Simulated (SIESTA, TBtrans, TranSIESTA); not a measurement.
# Transport through 2 Pd atoms in a Nb chain, part 4 of 5

How does 2 Pd atoms in a Nb chain carry current as the voltage rises? The current runs along the third cell vector; the first and last atoms are layers of the leads.

SIESTA 5.4.2, TranSIESTA 5.4.2 and TBtrans 5.4.2; PBE, numerical atomic orbitals (DZP), PseudoDojo norm-conserving files converted to PSML; Green functions with half-infinite leads (the session's first sound run).

So far, transmission at the Fermi level: step 4 (T(E) at 0 V) 1.40; step 6 (bias 0.1 V) 1.40; step 8 (bias 0.2 V) 1.40; step 10 (bias 0.4 V) 1.39.

In doubt: a PseudoDojo file used here is known to give poor structures and forces (steps 5, 6, 7, 8, 9, 10, 11, 13), which bears on pressures, cells, forces and phonons.

### Step 12. Comparing the runs

The series side by side:

| bias (V) | excess charge of the open region (e) |
| --- | --- |
| 0.1 | 0.0332 |
| 0.2 | 0.0334 |
| 0.4 | 0.0324 |
| 0.7 | 0.0305 |

The potential energy less that at 0 V (0.1) oscillates, so the rows of the table below give means over windows of 2 Å about each position, cut where the curve ends. Its maxima inside the range that stand out by 2 % of the span (Å: eV): 8.3: 0.0507, 10.6: 0.0520, 12.9: 0.0536, 15.3: 0.0281, 18.8: -0.0162, 21.4: -0.0358, 23.5: -0.0422, 28.2: -0.0480. Its minima: 5.0: 0.0475, 9.6: 0.0411, 11.7: 0.0343, 14.2: 0.0140, 17.7: -0.0301, 20.2: -0.0557, 22.5: -0.0532, 24.7: -0.0515.

The runs together. Table of potential energy less that at 0 V by z; means over each step:

| z (Å) | 0.1 (eV) | 0.2 (eV) | 0.4 (eV) | 0.7 (eV) |
| --- | --- | --- | --- | --- |
| 0 | 0.0497 | 0.0995 | 0.199 | 0.348 |
| 2 | 0.0487 | 0.0982 | 0.195 | 0.342 |
| 4 | 0.0477 | 0.0970 | 0.191 | 0.335 |
| 6 | 0.0483 | 0.0990 | 0.193 | 0.338 |
| 8 | 0.0498 | 0.104 | 0.200 | 0.350 |
| 10 | 0.0456 | 0.0976 | 0.185 | 0.326 |
| 12 | 0.0420 | 0.0892 | 0.174 | 0.309 |
| 14 | 0.0263 | 0.0552 | 0.109 | 0.187 |
| 16 | 0.0131 | 0.0266 | 0.0524 | 0.0851 |
| 18 | -0.0238 | -0.0491 | -0.0993 | -0.184 |
| 20 | -0.0419 | -0.0861 | -0.170 | -0.303 |
| 22 | -0.0439 | -0.0903 | -0.178 | -0.317 |
| 24 | -0.0467 | -0.0958 | -0.190 | -0.338 |
| 26 | -0.0502 | -0.102 | -0.202 | -0.356 |
| 28 | -0.0481 | -0.0975 | -0.193 | -0.340 |
| 30 | -0.0485 | -0.0978 | -0.194 | -0.341 |
| 32 | -0.0496 | -0.0995 | -0.199 | -0.348 |

### Step 13. Transmission and current under bias, bias 0.7 V

This step: PBE, numerical atomic orbitals (DZP), PseudoDojo norm-conserving files converted to PSML; open system by non-equilibrium Green functions (TBtrans 5.4.2).

Contents of TBT.fdf:

```
TS.Voltage 0.7 eV
%block TBT.k
  1 0 0 0.0
  0 1 0 0.0
  0 0 1 0.0
%endblock TBT.k
%block TBT.Contour.line
  from -2.0125 eV to 2.0125 eV
  delta 0.025 eV
  method mid-rule
%endblock TBT.Contour.line
TBT.T.Bulk true
TBT.DOS.Gf true
TBT.T.Eig 3
TBT.Elecs.Eta 0.0001 eV
TBT.DOS.A true
TBT.Current.Orb true
%include DEV.fdf
```

The run is started by

```sh
$ OMP_NUM_THREADS=1 mpirun -n 2 tbtrans TBT.fdf > main.tbt0.7.out
```

The program printed:

```text
[set-up: chosen lines alone; mixer, timer, moment and ruler lines and repeats of a warning are left out throughout]
                           *  WELCOME TO TBtrans  *
reinit: Reading from file TBT.fdf
reinit: System Label: DEV
tbt: Number of transport k-points = 1
tbt: Electronic temperature (reference)             =  300.0000 K
tbt: Voltage                                        =    0.7000 Volts
tbt:           >> Electrodes <<
tbt: >> Left
tbt:   Chemical shift                               =    0.350000 eV
tbt:   Electronic temperature                       =  300.000000 K
[...]
tbt:   Chemical shift                               =   -0.350000 eV
tbt:   Electronic temperature                       =  300.000000 K
tbt:   Electrode self-energy imaginary Eta          =  0.1000E-03 eV
ts:              >> TBtrans contour <<
 Left principal cell is perfect!
 Right principal cell is perfect!
Region (6): [A]-device
  [ 5 -- 10 ]
  [ 1 -- 4 ]
  [ 5 -- 7 ]
  [ 11 -- 14 ]
  [ 8 -- 10 ]
Region (3): [TRI] device region
tbt: [memory] sum of electrode and sparse: 1.316 MB
tbt: Estimated file size of DEV.TBT.nc: 5.742 MB
[...]
Currents (ensure entire Fermi function window):
Left -> Right, V [V] / I [A]: 0.700000     V / 0.374874E-04 A
Left -> Right, V [V] / P [W]: 0.700000     V / -.134689E-04 W
```

The job ended after 5.2 s (2 MPI ranks of Arm Neoverse V1, shared host; peak memory 0.2 GiB).

One spin; bias 0.7 V. Transmission against energy, zero at the mean Fermi level:

| energy (eV) | transmission |
| --- | --- |
| -2.000 | 1.32 |
| -1.900 | 1.27 |
| -1.800 | 1.20 |
| -1.700 | 1.15 |
| -1.600 | 1.10 |
| -1.500 | 1.06 |
| -1.400 | 1.02 |
| -1.300 | 1.00 |
| -1.200 | 1.04 |
| -1.100 | 1.61 |
| -1.000 | 1.65 |
| -0.975 | 1.65 |
| -0.900 | 1.65 |
| -0.800 | 1.63 |
| -0.700 | 1.60 |
| -0.600 | 1.57 |
| -0.500 | 1.54 |
| -0.400 | 1.51 |
| -0.300 | 1.48 |
| -0.200 | 1.44 |
| -0.100 | 1.41 |
| 0.000 | 1.38 |
| 0.100 | 1.35 |
| 0.200 | 1.32 |
| 0.300 | 1.30 |
| 0.400 | 1.27 |
| 0.500 | 1.25 |
| 0.600 | 1.24 |
| 0.700 | 1.22 |
| 0.800 | 1.21 |
| 0.900 | 1.19 |
| 1.000 | 1.18 |
| 1.100 | 1.17 |
| 1.200 | 1.16 |
| 1.300 | 1.15 |
| 1.400 | 1.11 |
| 1.500 | 1.01 |
| 1.600 | 1.01 |
| 1.700 | 1.01 |
| 1.800 | 1.01 |
| 1.900 | 1.01 |
| 2.000 | 1.01 |

The current is 75.0 μA for both spins, so I/V is 1.38 G0. TBtrans prints one spin, half of that.

### Step 14. The series together

The series side by side:

| bias (V) | current (A, both spins) |
| --- | --- |
| 0.1 | 1.09e-5 |
| 0.2 | 2.17e-5 |
| 0.4 | 4.32e-5 |
| 0.7 | 7.50e-5 |

The runs together. The transmission by energy, zero at the mean Fermi level:

| energy (eV) | 0.1 | 0.2 | 0.4 | 0.7 |
| --- | --- | --- | --- | --- |
| -2.000 | 1.40 | 1.39 | 1.38 | 1.32 |
| -1.800 | 1.28 | 1.27 | 1.26 | 1.20 |
| -1.600 | 1.20 | 1.18 | 1.15 | 1.10 |
| -1.400 | 1.28 | 1.21 | 1.09 | 1.02 |
| -1.200 | 1.64 | 1.63 | 1.58 | 1.04 |
| -1.050 | 1.71 | 1.70 | 1.68 | 1.64 |
| -1.025 | 1.71 | 1.70 | 1.68 | 1.65 |
| -1.000 | 1.70 | 1.70 | 1.68 | 1.65 |
| -0.975 | 1.70 | 1.70 | 1.68 | 1.65 |
| -0.800 | 1.66 | 1.65 | 1.65 | 1.63 |
| -0.600 | 1.59 | 1.59 | 1.59 | 1.57 |
| -0.400 | 1.53 | 1.53 | 1.52 | 1.51 |
| -0.200 | 1.46 | 1.46 | 1.45 | 1.44 |
| 0.000 | 1.40 | 1.40 | 1.39 | 1.38 |
| 0.200 | 1.34 | 1.34 | 1.33 | 1.32 |
| 0.400 | 1.28 | 1.28 | 1.28 | 1.27 |
| 0.600 | 1.24 | 1.24 | 1.24 | 1.24 |
| 0.800 | 1.21 | 1.21 | 1.21 | 1.21 |
| 1.000 | 1.18 | 1.18 | 1.18 | 1.18 |
| 1.200 | 1.17 | 1.17 | 1.17 | 1.16 |
| 1.400 | 1.15 | 1.15 | 1.15 | 1.11 |
| 1.600 | 1.12 | 1.12 | 1.05 | 1.01 |
| 1.800 | 1.01 | 1.01 | 1.01 | 1.01 |
| 2.000 | 1.01 | 1.01 | 1.01 | 1.01 |

### Step 15. The I-V curve

This step: PBE, numerical atomic orbitals (DZP), PseudoDojo norm-conserving files converted to PSML; open system by non-equilibrium Green functions (SIESTA post-processed).

The currents of all voltages are gathered, beside the estimate that a fixed zero-bias T(E) would give.

Current through one cell, both spins against bias:

| bias (V) | self-consistent (μA) | from the zero-bias transmission (μA) |
| --- | --- | --- |
| 0.000 | 0 | 0 |
| 0.100 | 10.9 | 10.9 |
| 0.200 | 21.7 | 21.7 |
| 0.400 | 43.2 | 43.4 |
| 0.700 | 75.0 | 76.0 |

### Step 16. The electrode run with other settings

This step: PBE, numerical atomic orbitals (DZP), PseudoDojo norm-conserving files converted to PSML; periodic bulk run (SIESTA 5.4.2).

System of this step: principal layer of the lead. The cell holds 4 atoms: 4 Nb. Its edges and angles: a = 9.000 Å, b = 9.000 Å, c = 9.400 Å, α = 90.0°, β = 90.0°, γ = 90.0°. Vacuum lies along a and b. The structure's axis is c.

Contents of ELEC.fdf:

```
SystemLabel ELEC
NumberOfAtoms 4
NumberOfSpecies 2
%block ChemicalSpeciesLabel
  1 41 Nb
  2 46 Pd
%endblock ChemicalSpeciesLabel
LatticeConstant 1.0 Ang
%block LatticeVectors
  9.000000 0.000000 0.000000
  0.000000 9.000000 0.000000
  0.000000 0.000000 9.400000
%endblock LatticeVectors
AtomicCoordinatesFormat Ang
%block AtomicCoordinatesAndAtomicSpecies
  4.500000 4.500000 1.175000 1
  4.500000 4.500000 3.525000 1
  4.500000 4.500000 5.875000 1
  4.500000 4.500000 8.225000 1
%endblock AtomicCoordinatesAndAtomicSpecies
XC.Functional GGA
XC.Authors PBE
PAO.BasisSize DZP
PAO.EnergyShift 0.1 Ry
PAO.SplitNorm 0.15
Mesh.Cutoff 300 Ry
ElectronicTemperature 300 K
Spin non-polarized
MaxSCFIterations 60
SCF.MustConverge true
SCF.DM.Tolerance 0.0001
SCF.H.Tolerance 0.001 eV
SCF.Mixer.Method Pulay
SCF.Mixer.Weight 0.1
SCF.Mixer.History 10
WriteMullikenPop 1
%block kgrid.MonkhorstPack
  1 0 0 0.0
  0 1 0 0.0
  0 0 32 0.0
%endblock kgrid.MonkhorstPack
Diag.ParallelOverK true
TS.HS.Save true
TS.DE.Save true
```

The run is started by

```sh
$ OMP_NUM_THREADS=1 mpirun -n 2 siesta ELEC.fdf > main.v0.lead.out
```

The program printed:

```text
[set-up: chosen lines alone; mixer, timer, moment and ruler lines and repeats of a warning are left out throughout]
                           *  WELCOME TO SIESTA  *
reinit: Reading from file ELEC.fdf
reinit: System Label: ELEC
Semicore shell(s) with  8 electrons included in the valence for Nb
Semicore shell(s) with  8 electrons included in the valence for Pd
%block PAO.Basis                 # Define Basis set
# WARNING: This information might be incomplete!
Nb                    5                    # Species label, number of l-shells
 n=4   0   1                         # n, l, Nzeta
   2.432
   1.000
 n=5   0   2                         # n, l, Nzeta
   5.602      4.598
   1.000      1.000
 n=4   1   1                         # n, l, Nzeta
   2.711
   1.000
 n=5   1   1                         # n, l, Nzeta
   5.602
   1.000
 n=4   2   2                         # n, l, Nzeta
   3.992      3.091
   1.000      1.000
Pd                    5                    # Species label, number of l-shells
 n=4   0   1                         # n, l, Nzeta
   2.067
   1.000
 n=5   0   2                         # n, l, Nzeta
   5.149      4.164
   1.000      1.000
 n=4   1   1                         # n, l, Nzeta
   2.285
   1.000
 n=5   1   1                         # n, l, Nzeta
   5.149
   1.000
 n=4   2   2                         # n, l, Nzeta
   3.247      2.454
   1.000      1.000
%endblock PAO.Basis
siesta: System type = chain
initatomlists: Number of atoms, orbitals, and projectors:      4    76    72
redata: Spin configuration                          = none
redata: Mesh Cutoff                                 =   300.0000 Ry
redata: Max. number of SCF Iter                     =       60
Total number of electrons:    52.000000
siesta: k-grid: Number of k-points = 17
Attempting to read DM from file... Failed...
InitMesh: MESH = 96 x 96 x 100 = 921600
InitMesh: Mesh cutoff (required, used) =   300.000   312.785 Ry
[...]
iscf     Eharris(eV)        E_KS(eV)     FreeEng(eV)     dDmax    Ef(eV) dHmax(eV)
   scf:    1    -6659.588171    -6686.344375    -6686.369343  1.177550  5.032912 22.873924
   scf:    2    -6706.662455    -6696.869521    -6696.887669  0.162156  4.219551 18.157690
   scf:    3    -6722.625809    -6714.013869    -6714.050830  0.626827  0.825475  1.396643
   scf:    4    -6714.716946    -6714.573903    -6714.626113  0.194124  0.167884  1.886317
   scf:    5    -6714.824166    -6714.708729    -6714.762345  0.039443  0.376569  1.097566
   scf:    6    -6714.717745    -6714.735033    -6714.784421  0.069811  0.471246  0.829737
   scf:    7    -6714.817747    -6714.788100    -6714.839877  0.048381  0.716178  0.084656
   scf:    8    -6714.783992    -6714.786894    -6714.840192  0.014714  0.774067  0.084279
   scf:    9    -6714.788313    -6714.787680    -6714.840762  0.004084  0.754235  0.023668
   scf:   10    -6714.788552    -6714.788147    -6714.840883  0.002971  0.747193  0.001219
   scf:   11    -6714.788162    -6714.788154    -6714.840883  0.000076  0.746902  0.000899
SCF Convergence by DM+H criterion
max |DM_out - DM_in|         :     0.0000763188
max |H_out - H_in|      (eV) :     0.0008989818
SCF cycle converged after 11 iterations
[...]
siesta: E_KS(eV) =            -6714.7882
[...]
Max    0.000001    constrained
[...]
siesta: Final energy (eV):
siesta:  Band Struct. =   -1164.850802
siesta:       Kinetic =    2108.304423
siesta:       Hartree =    4940.013339
siesta:         Edftu =       0.000000
siesta:       Eso     =       0.000000
siesta:    Ext. field =       0.000000
siesta:         Exch. =   -1334.053859
siesta:         Corr. =     -94.986869
siesta:     Bulk bias =       0.000000
siesta:   Exch.-corr. =   -1429.040728
siesta:  Ion-electron =  -12069.566260
siesta:       Ion-ion =    -264.498930
siesta:       Ekinion =       0.000000
siesta: D3 dispersion =       0.000000
siesta:         Total =   -6714.788154
siesta:         Fermi =       0.746902
[...]
WARNING: BASIS_ENTHALPY and BASIS_HARRIS_ENTHALPY files are deprecated. They will be removed in future releases.
[...]
Mulliken Atomic Populations:
Atom #   charge [q] valence [e]  Species
     1     0.000000   13.000000  Nb
     2     0.000000   13.000000  Nb
     3    -0.000000   13.000000  Nb
     4    -0.000000   13.000000  Nb
--------------------
 Total    -0.000000
[...]
Job completed
Job completed
```

Run time: 6 s. Hardware: 2 MPI ranks; peak memory 0.43 GiB.

The run finished. A setting was moved off its sound value on purpose, so it serves as a test and not as the result.

The fault put into the input: orbitals cut far too short (shift = 0.1).

So large a shift cuts the orbitals short: each confined orbital is raised by that energy and loses its tail. 0.005 to 0.02 Ry is usual.

[end of part 4 of 5]

[Logs are printed without paths, hosts, clocks, repeated set-up lines and the standing remarks that a program may print on its own settings, such as how far it seeks lower states.]

[Hosts, paths, dates, database ids (printed as entryN), source tags and the programs' standing remarks are cut or masked in the printed files.]

[The hand estimate by Mott's formula is printed only where it lies within 25 % of the full integral.]
